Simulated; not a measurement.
# Decaying states in the gap of Tl2BrF

Aim: relax a made-up compound, Tl2BrF, and see how good a tunnel barrier it would be. It is built by putting Br for part of the F in the TlF structure of space group P4/nmm, with the volume rescaled by atomic radii. The parent structure comes from the Materials Project.

Calculated with an electronic-structure code; PBE DFT, plane waves, PAW files, in the first sound run; inputs show where later runs differ.

Most raw output is cut from this account.

The structure was built from a prototype and need not be the compound's stable phase.

**1. Starting point**

Symmetry: P4mm, No. 99, tetragonal system. Conventional cell: a = 3.972 Å, b = 3.972 Å, c = 6.701 Å, α = 90.00°, β = 90.00°, γ = 90.00°. Tl has 1 Br at 2.62 Å nearest. Nearest to Tl lie 1 F at 2.62 Å and 4 Br at 2.92 Å. Nearest to F lie 1 Tl at 2.62 Å. Nearest to Br lie 5 Tl at 2.62 to 2.92 Å. It derives from TlF. Br for part of the F in the TlF structure of space group P4/nmm. Farther neighbours and most contacts between anions are not listed.

**2. Cell and atoms at rest**

The substituted atoms don't fit the parent's cell, so cell and atoms relax together. A small smearing keeps the run stable in case the gap closes on the way.

input.yaml

```yaml
crystal:
  lattice:
    - [3.9721522873, 0.0, 0.0]
    - [0.0, 3.9721522873, 0.0]
    - [0.0, 0.0, 6.7014099309]
  atoms:
    - { symbol: Tl, position: [0.0, 0.5, 0.74417327] }
    - { symbol: Tl, position: [0.5, 0.0, 0.25582673] }
    - { symbol: F, position: [0.5, 0.0, 0.86422519] }
    - { symbol: Br, position: [0.0, 0.5, 0.13577481] }
kpoints:
  mp_grid: { grid: [6, 6, 4] }
scf:
  occupations: { method: gaussian, width: 0.03 }
hamiltonian:
  xc: pbe
output:
  forces: true
  stress: true
relax:
  f_tol: 0.02
  max_steps: 60
  cell: {}
```

The run is started by

```sh
dft run input.yaml --threads 2 --pin off --max-ram 4096MiB --backend cpu --events-out ev --progress --plain --runs-dir out
```

Wall time 99 s (2 threads of Arm Neoverse V1, shared host); peak memory 0.41 GiB; 3.1 min of CPU time.

Step by step (22 of 23):

| step | energy less that of the first step (eV) | largest force component (eV/Å) | pressure (GPa) | volume (Å³) |
| --- | --- | --- | --- | --- |
| 1 | 0.0000 | 1.6304 | 7.15 | 105.73 |
| 2 | -0.3769 | 0.3592 | 0.32 | 117.71 |
| 3 | -0.4827 | 0.1602 | 0.04 | 126.04 |
| 4 | -0.5103 | 0.2322 | -0.45 | 128.94 |
| 5 | -0.5483 | 0.2893 | -0.55 | 129.98 |
| 6 | -0.6043 | 0.1074 | -0.14 | 130.62 |
| 7 | -0.6235 | 0.4331 | 0.32 | 131.66 |
| 8 | -0.6953 | 0.2065 | -0.29 | 131.52 |
| 9 | -0.7450 | 0.0418 | -0.54 | 130.78 |
| 10 | -0.7833 | 0.1909 | -0.11 | 125.68 |
| 11 | -0.7916 | 0.1813 | 0.31 | 123.37 |
| 13 | -0.8012 | 0.0561 | 0.00 | 126.03 |
| 14 | -0.8023 | 0.0065 | 0.00 | 125.72 |
| 15* | -0.8494 | 0.0037 | 0.54 | 125.72 |
| 16 | -0.8563 | 0.0277 | 0.15 | 128.56 |
| 17 | -0.8566 | 0.0245 | 0.02 | 130.49 |
| 18 | -0.8571 | 0.0052 | -0.03 | 130.36 |
| 19 | -0.8572 | 0.0022 | -0.02 | 130.24 |
| 20* | -0.8622 | 0.0036 | 0.00 | 130.24 |
| 21 | -0.8626 | 0.0072 | 0.01 | 130.18 |
| 22 | -0.8626 | 0.0023 | 0.00 | 130.20 |
| 23* | -0.8627 | 0.0023 | 0.00 | 130.20 |

Relaxation steps marked * repeat the geometry before them on a plane-wave basis chosen anew for their cell, so energy and pressure can jump there. Other such steps can lie between the rows shown.

The run keeps the 8 symmetry operations that it works with, so distortions that break them were not tested.

| cell as run | before | after | change |
| --- | --- | --- | --- |
| a (Å) | 3.972 | 4.105 | +3.3 % |
| b (Å) | 3.972 | 4.105 | +3.3 % |
| c (Å) | 6.701 | 7.726 | +15.3 % |
| volume (Å³/atom) | 26.43 | 32.55 | +23.1 % |

The atoms that moved most (Å, as changes of fractional coordinates times the final cell):

| atom | dx | dy | dz | length |
| --- | --- | --- | --- | --- |
| Br4 | 0.000 | 0.000 | 1.476 | 1.476 |
| Tl2 | 0.000 | 0.000 | -0.903 | 0.903 |
| F3 | 0.000 | 0.000 | -0.510 | 0.510 |
| Tl1 | 0.000 | 0.000 | -0.062 | 0.062 |

Numbers from this step:

```
free energy  : -26481.9457 eV
Fermi energy : 4.319 eV
pressure     : -0.001228 GPa
```

The largest force component on a free atom ends at 0.0023 eV/Å.

**3. The bulk crystal and its band edges**

The energy window and the wavevectors of the next steps follow from the band edges, so these are searched first, off the mesh as well.

input.yaml

```yaml
crystal:
  lattice:
    - [4.1050701291, 0.0, 0.0]
    - [0.0, 4.1050701291, 0.0]
    - [0.0, 0.0, 7.7263526438]
  atoms:
    - { symbol: Tl, position: [0.0, 0.5, 0.7361104919] }
    - { symbol: Tl, position: [0.5, 0.0, 0.1389006855] }
    - { symbol: F, position: [0.5, 0.0, 0.7981718873] }
    - { symbol: Br, position: [0.0, 0.5, 0.3268169354] }
kpoints:
  mp_grid: { grid: [6, 6, 4] }
  band_path: { path: [VBM, CBM], npoints: 30 }
scf:
  occupations: { method: fixed }
hamiltonian:
  xc: pbe
output:
  eigenvalues: true
  write_potential: true
  write_density: true
  volumetric_format: npy
```

Run time: 23 s. Hardware: 2 threads; peak memory 0.38 GiB; 44 s of CPU time.

Numbers from this step:

* free energy: -26481.9458 eV
* Fermi energy: 3.190 eV
* gap on the k-mesh: 2.258 eV
* gap on path: 2.242 eV, by band count; negative where bands overlap
* direct gap on path: 2.718 eV
* edge places on path: 0, 0.6875 1/A along the path

Electronic bands along the path, in eV, zero at the Fermi level (highest filled level under fixed occupations); v1 is the highest filled band, c1 the lowest empty one:

| point | v4 | v3 | v2 | v1 | c1 | c2 | c3 | c4 |
| --- | --- | --- | --- | --- | --- | --- | --- | --- |
| VBM | -1.79 | -1.43 | -1.19 | 0.02 | 4.03 | 5.09 | 5.12 | 5.27 |
| halfway | -1.86 | -1.06 | -0.85 | -0.17 | 3.16 | 3.67 | 5.02 | 5.91 |
| CBM | -1.79 | -0.72 | -0.52 | -0.46 | 2.26 | 3.17 | 5.72 | 6.25 |

The searched edges give 2.24 eV, against 2.26 eV on the mesh.

**4. Decaying states in the gap**

This step: PBE DFT, plane waves, PAW files; complex bands by layer matching along the plane's normal.

The same crystal is laid in a cell whose first two vectors span the (001) plane (indices of the standard conventional cell, whose axes can be ordered otherwise than in the bulk input). At fixed energy and wavevector in the plane the solver finds all kz, real and complex. A few wavevectors are listed, (0, 0), (0, -0.5) and (0.1875, 0.1901) in units of the plane's reciprocal vectors; the slowest state needn't be among them.

input.yaml

```yaml
crystal:
  lattice:
    - [4.105070129, 0.0, 0.0]
    - [0.0, 4.105070129, 0.0]
    - [0.0, 0.0, 7.726352644]
  atoms:
    - { symbol: Tl, position: [0.0, 0.5, 0.7361104919] }
    - { symbol: Tl, position: [0.5, 0.0, 0.1389006855] }
    - { symbol: F, position: [0.5, 0.0, 0.7981718873] }
    - { symbol: Br, position: [0.0, 0.5, 0.3268169354] }
kpoints:
  mp_grid: { grid: [6, 6, 4] }
scf:
  occupations: { method: fixed }
hamiltonian:
  xc: pbe
output:
  eigenvalues: true
  transmission:
    leads: [[0, 0]]
    kpoints: [[0.0, 0.0], [0.0, -0.5], [0.1875, 0.1901]]
    e_range: [-1.0, 3.24]
    de: 0.07
```

Run time: 36 s. Hardware: 2 threads; peak memory 0.5 GiB.

This step gave:

```
level to which the leads are filled                       : 1.129 eV from the Fermi level
decay constant at the filling level, zone centre          : 0.4655 Å⁻¹
decay constant at the filling level, slowest listed point : 0.2353 Å⁻¹
```

K parallel (0, 0); values up to 1.5 1/Å, a degenerate pair printed once or twice; energies at which all values exceed this have no row. The Im kz of the slowest decaying states by energy, zero at the highest filled level on the SCF mesh:

| energy (eV) | decay 1 (Å⁻¹) | decay 2 (Å⁻¹) | decay 3 (Å⁻¹) | decay 4 (Å⁻¹) |
| --- | --- | --- | --- | --- |
| -1.00 | 0.294 | 0.397 | 0.478 | 1.35 |
| -0.86 | 0.254 | 0.452 | 0.606 | 1.33 |
| -0.65 | 0.108 | 0.344 | 0.740 | 1.29 |
| -0.51 | 0.355 | 0.806 | 1.27 | - |
| -0.30 | 0.407 | 0.898 | 1.21 | - |
| -0.16 | 0.426 | 0.973 | 1.15 | - |
| -0.02 | 0.439 | 1.07 | - | - |
| 0.19 | 0.453 | 1.08 | - | - |
| 0.33 | 0.459 | 1.08 | - | - |
| 0.54 | 0.465 | 1.08 | - | - |
| 0.68 | 0.467 | 1.08 | - | - |
| 0.82 | 0.467 | 1.08 | - | - |
| 1.03 | 0.466 | 1.02 | 1.14 | - |
| 1.17 | 0.464 | 0.987 | 1.17 | - |
| 1.38 | 0.460 | 0.952 | 1.20 | - |
| 1.52 | 0.455 | 0.933 | 1.21 | - |
| 1.66 | 0.450 | 0.917 | 1.22 | - |
| 1.87 | 0.440 | 0.894 | 1.24 | - |
| 2.01 | 0.432 | 0.880 | 1.24 | - |
| 2.22 | 0.418 | 0.860 | 1.25 | - |
| 2.36 | 0.407 | 0.846 | 1.25 | - |
| 2.50 | 0.394 | 0.833 | 1.25 | 1.50 |
| 2.71 | 0.370 | 0.813 | 1.25 | 1.46 |
| 2.85 | 0.350 | 0.799 | 1.25 | 1.43 |
| 3.06 | 0.307 | 0.779 | 1.25 | 1.39 |
| 3.20 | 0.184 | 0.335 | 0.764 | 1.25 |

K parallel (0, -0.5); values up to 1.5 1/Å, a degenerate pair printed once or twice; energies at which all values exceed this have no row. The Im kz of the slowest decaying states by energy, zero at the highest filled level on the SCF mesh:

| energy (eV) | decay 1 (Å⁻¹) | decay 2 (Å⁻¹) | decay 3 (Å⁻¹) | decay 4 (Å⁻¹) |
| --- | --- | --- | --- | --- |
| -1.0000 | 0.275 | 0.387 | 0.852 | 0.967 |
| -0.7200 | 0.217 | 0.270 | 0.915 | 1.12 |
| -0.5100 | 0.0462 | 0.106 | 0.782 | 1.01 |
| -0.2300 | 0.217 | 0.871 | 1.06 | 1.14 |
| -0.0200 | 0.189 | 0.241 | 0.903 | 1.07 |
| 0.2600 | 0.254 | 0.274 | 0.926 | 1.08 |
| 0.4700 | 0.256 | 0.309 | 0.935 | 1.08 |
| 0.7500 | 0.251 | 0.338 | 0.942 | 1.07 |
| 1.0300 | 0.239 | 0.354 | 0.943 | 1.07 |
| 1.2400 | 0.226 | 0.359 | 0.941 | 1.06 |
| 1.5200 | 0.202 | 0.358 | 0.936 | 1.05 |
| 1.7300 | 0.176 | 0.352 | 0.931 | 1.04 |
| 2.0100 | 0.126 | 0.335 | 0.921 | 1.03 |
| 2.2200 | 0.0507 | 0.315 | 0.913 | 1.01 |
| 2.5000 | 0.270 | 0.900 | 0.997 | 1.06 |
| 2.7800 | 0.181 | 0.886 | 0.980 | 1.02 |
| 2.9900 | 0.874 | 0.965 | 0.987 | 1.03 |

K parallel (0.1875, 0.1901); values up to 1.5 1/Å, a degenerate pair printed once or twice; energies at which all values exceed this have no row. Im kz of the slowest decaying states against energy, zero at the highest filled level on the SCF mesh:

| energy (eV) | decay 1 (Å⁻¹) | decay 2 (Å⁻¹) | decay 3 (Å⁻¹) | decay 4 (Å⁻¹) |
| --- | --- | --- | --- | --- |
| -1.0000 | 0.488 | 0.616 | 1.01 | 1.37 |
| -0.7200 | 0.164 | 0.476 | 0.715 | 1.07 |
| -0.5100 | 0.170 | 0.469 | 0.776 | 1.10 |
| -0.2300 | 0.0430 | 0.456 | 0.857 | 1.12 |
| -0.0200 | 0.444 | 0.933 | 1.12 | 1.17 |
| 0.2600 | 0.284 | 0.426 | 1.05 | 1.13 |
| 0.4700 | 0.373 | 0.413 | 1.05 | 1.12 |
| 0.7500 | 0.396 | 0.457 | 1.05 | 1.06 |
| 1.0300 | 0.380 | 0.523 | 0.950 | 1.01 |
| 1.2400 | 0.367 | 0.569 | 0.893 | 0.961 |
| 1.5200 | 0.348 | 0.634 | 0.841 | 0.885 |
| 1.7300 | 0.332 | 0.730 | 0.777 | 0.808 |
| 2.0100 | 0.308 | 0.743 | 0.768 | 1.09 |
| 2.2200 | 0.286 | 0.733 | 0.739 | 1.08 |
| 2.5000 | 0.252 | 0.701 | 0.717 | 1.07 |
| 2.7800 | 0.206 | 0.661 | 0.698 | 1.05 |
| 2.9900 | 0.159 | 0.630 | 0.682 | 1.04 |

At the listed wavevectors the last open channel is at -0.02 eV and the next at +2.29 eV on the grid. At +1.10 eV, the grid energy nearest the filling level (the middle of the gap on the SCF mesh), the slowest state at the listed wavevectors decays with κ = 0.235 Å⁻¹, its amplitude falling by e over 4.2 Å. Through 1 nm of this crystal that state's transmission falls by exp(−2 × 0.235 Å⁻¹ × 10 Å) = 0.0090.

**5. Decay over the two-dimensional zone**

The listed points could miss the slowest state, so one energy near mid-gap is solved on a mesh of 12×12.

Edit input.yaml of step 4 so:

```diff
@@ -18,6 +18,2 @@
   eigenvalues: true
-  transmission:
-    leads: [[0, 0]]
-    kpoints: [[0.0, 0.0], [0.0, -0.5], [0.1875, 0.1901]]
-    e_range: [-1.0, 3.24]
-    de: 0.07
+  transmission: { leads: [[0, 0]], kmesh: [12, 12], e_range: [1.12, 1.13], de: 0.05 }
```

It took 23 s on 2 threads; peak memory 0.52 GiB.

This step gave:

* least decay constant on the mesh: 0.2341 Å⁻¹

Slowest decay constant (1/Å; 0 where a channel is open) over k1 and k2. At 1.1200 eV from the Fermi level.

Ten even steps from '0' (0.234) to '9' (0.515):
```
332210001223
322222222222
222334543322
112368986321
002489898420
002598889520
002489898420
112368986321
222334543322
322222222222
332210001223
433210001233
```
Columns: k1 (b1) from -0.5 to 0.417; rows upwards: k2 (b2) from -0.5 to 0.417.

The least value on the mesh is 0.234 Å⁻¹ at +1.12 eV. At that energy the listed points give about 0.234 Å⁻¹ by interpolation, so the mesh holds no clearly slower state.

**6. Band edges at another level**

This step: PBEsol DFT, plane waves, PAW files.

The edges again with PBEsol, at the same atoms.

input.yaml

```yaml
crystal:
  lattice:
    - [4.1050701291, 0.0, 0.0]
    - [0.0, 4.1050701291, 0.0]
    - [0.0, 0.0, 7.7263526438]
  atoms:
    - { symbol: Tl, position: [0.0, 0.5, 0.7361104919] }
    - { symbol: Tl, position: [0.5, 0.0, 0.1389006855] }
    - { symbol: F, position: [0.5, 0.0, 0.7981718873] }
    - { symbol: Br, position: [0.0, 0.5, 0.3268169354] }
kpoints:
  mp_grid: { grid: [6, 6, 4] }
  band_path: { path: [VBM, CBM], npoints: 30 }
scf:
  occupations: { method: fixed }
hamiltonian:
  xc: pbesol
output:
  eigenvalues: true
```

Elapsed: 23 s, on 2 threads; peak memory 0.38 GiB; 45 s of CPU time.

This step gave:

```yaml
free_energy: -26129.8742 eV
fermi_energy: 3.060 eV
gap_on_the_k_mesh: 2.167 eV
gap_on_path: 2.152 eV, by band count; negative where bands overlap
direct_gap_on_path: 2.644 eV
```

The electronic bands at the labelled points (eV, zero at the Fermi level (highest filled level under fixed occupations); v1 is the highest filled band, c1 the lowest empty one):

| point | v4 | v3 | v2 | v1 | c1 | c2 | c3 | c4 |
| --- | --- | --- | --- | --- | --- | --- | --- | --- |
| VBM | -1.80 | -1.45 | -1.20 | 0.02 | 3.96 | 5.02 | 5.05 | 5.20 |
| halfway | -1.87 | -1.07 | -0.86 | -0.17 | 3.08 | 3.59 | 4.95 | 5.85 |
| CBM | -1.80 | -0.72 | -0.53 | -0.48 | 2.17 | 3.09 | 5.65 | 6.20 |

The searched edges give 2.15 eV, against 2.17 eV on the mesh.

**7. Complex bands at another level**

This step: PBEsol DFT, plane waves, PAW files; complex bands by layer matching along the plane's normal.

The complex bands at that level, over its own gap, at (0, 0) and (0, -0.5).

input.yaml

```yaml
crystal:
  lattice:
    - [4.105070129, 0.0, 0.0]
    - [0.0, 4.105070129, 0.0]
    - [0.0, 0.0, 7.726352644]
  atoms:
    - { symbol: Tl, position: [0.0, 0.5, 0.7361104919] }
    - { symbol: Tl, position: [0.5, 0.0, 0.1389006855] }
    - { symbol: F, position: [0.5, 0.0, 0.7981718873] }
    - { symbol: Br, position: [0.0, 0.5, 0.3268169354] }
kpoints:
  mp_grid: { grid: [6, 6, 4] }
scf:
  occupations: { method: fixed }
hamiltonian:
  xc: pbesol
output:
  eigenvalues: true
  transmission:
    leads: [[0, 0]]
    kpoints: [[0.0, 0.0], [0.0, -0.5]]
    e_range: [-1.0, 3.15]
    de: 0.07
```

Run time: 25 s. Hardware: 2 threads; peak memory 0.49 GiB; 35 s of CPU time.

This step gave:

* level to which the leads are filled: 1.084 eV from the Fermi level
* decay constant at the filling level, zone centre: 0.4602 Å⁻¹
* decay constant at the filling level, slowest listed point: 0.227 Å⁻¹

K parallel (0, 0); values up to 1.5 1/Å, a degenerate pair printed once or twice; energies at which all values exceed this have no row. Im kz of the slowest decaying states against energy, zero at the highest filled level on the SCF mesh:

| energy (eV) | decay 1 (Å⁻¹) | decay 2 (Å⁻¹) | decay 3 (Å⁻¹) | decay 4 (Å⁻¹) |
| --- | --- | --- | --- | --- |
| -1.00 | 0.298 | 0.402 | 0.464 | 1.34 |
| -0.86 | 0.257 | 0.434 | 0.605 | 1.32 |
| -0.65 | 0.259 | 0.738 | 1.29 | - |
| -0.51 | 0.357 | 0.803 | 1.26 | - |
| -0.37 | 0.393 | 0.864 | 1.23 | - |
| -0.16 | 0.424 | 0.970 | 1.15 | - |
| -0.02 | 0.437 | 1.06 | - | - |
| 0.19 | 0.450 | 1.07 | - | - |
| 0.33 | 0.455 | 1.07 | - | - |
| 0.47 | 0.459 | 1.08 | - | - |
| 0.68 | 0.462 | 1.08 | - | - |
| 0.82 | 0.463 | 1.08 | - | - |
| 0.96 | 0.462 | 1.05 | 1.10 | - |
| 1.17 | 0.459 | 0.982 | 1.17 | - |
| 1.31 | 0.456 | 0.957 | 1.19 | - |
| 1.45 | 0.451 | 0.937 | 1.20 | - |
| 1.66 | 0.443 | 0.911 | 1.22 | - |
| 1.80 | 0.436 | 0.896 | 1.23 | - |
| 1.94 | 0.428 | 0.882 | 1.23 | - |
| 2.15 | 0.414 | 0.861 | 1.24 | - |
| 2.29 | 0.403 | 0.847 | 1.24 | - |
| 2.50 | 0.383 | 0.827 | 1.25 | 1.47 |
| 2.64 | 0.366 | 0.814 | 1.25 | 1.45 |
| 2.78 | 0.346 | 0.800 | 1.25 | 1.42 |
| 2.99 | 0.302 | 0.779 | 1.25 | 1.38 |
| 3.13 | 0.165 | 0.337 | 0.765 | 1.25 |

K parallel (0, -0.5); values up to 1.5 1/Å, a degenerate pair printed once or twice; energies at which all values exceed this have no row. Im kz of the slowest decaying states against energy, zero at the highest filled level on the SCF mesh:

| energy (eV) | decay 1 (Å⁻¹) | decay 2 (Å⁻¹) | decay 3 (Å⁻¹) | decay 4 (Å⁻¹) |
| --- | --- | --- | --- | --- |
| -1.00 | 0.270 | 0.381 | 0.850 | 0.960 |
| -0.86 | 0.246 | 0.603 | 0.673 | 0.752 |
| -0.65 | 0.0300 | 0.182 | 0.639 | 0.952 |
| -0.51 | 0.0747 | 0.0863 | 0.775 | 1.00 |
| -0.37 | 0.183 | 0.832 | 1.03 | 1.13 |
| -0.16 | 0.0932 | 0.226 | 0.878 | 1.05 |
| -0.02 | 0.189 | 0.239 | 0.897 | 1.06 |
| 0.19 | 0.248 | 0.256 | 0.916 | 1.07 |
| 0.33 | 0.251 | 0.284 | 0.924 | 1.07 |
| 0.47 | 0.250 | 0.304 | 0.930 | 1.07 |
| 0.68 | 0.247 | 0.326 | 0.935 | 1.07 |
| 0.82 | 0.242 | 0.336 | 0.937 | 1.06 |
| 0.96 | 0.235 | 0.344 | 0.938 | 1.06 |
| 1.17 | 0.222 | 0.350 | 0.937 | 1.05 |
| 1.31 | 0.211 | 0.351 | 0.935 | 1.05 |
| 1.45 | 0.197 | 0.350 | 0.932 | 1.04 |
| 1.66 | 0.172 | 0.344 | 0.927 | 1.03 |
| 1.80 | 0.149 | 0.337 | 0.923 | 1.03 |
| 1.94 | 0.120 | 0.327 | 0.918 | 1.02 |
| 2.15 | 0.0342 | 0.306 | 0.910 | 1.01 |
| 2.29 | 0.286 | 0.904 | 1.00 | 1.07 |
| 2.50 | 0.243 | 0.894 | 0.988 | 1.05 |
| 2.64 | 0.198 | 0.887 | 0.979 | 1.03 |
| 2.78 | 0.113 | 0.879 | 0.969 | 1.01 |
| 2.99 | 0.867 | 0.955 | 0.977 | 1.02 |
| 3.13 | 0.106 | 0.858 | 0.945 | 0.954 |

At the listed wavevectors the last open channel is at -0.23 eV and the next at +2.22 eV on the grid. At +1.10 eV, the grid energy nearest the filling level (the middle of the gap on the SCF mesh), the slowest state at the listed wavevectors decays with κ = 0.227 Å⁻¹, its amplitude falling by e over 4.4 Å; the first such run, plane (001), gave 0.235 Å⁻¹ over as many of its listed wavevectors.

[end of part 1 of 2]

[Logs are printed without paths, hosts, clocks, repeated set-up lines and the standing remarks that a program may print on its own settings, such as how far it seeks lower states.]

[Hosts, paths, dates, database ids (printed as entryN), source tags and the programs' standing remarks are cut or masked in the printed files.]
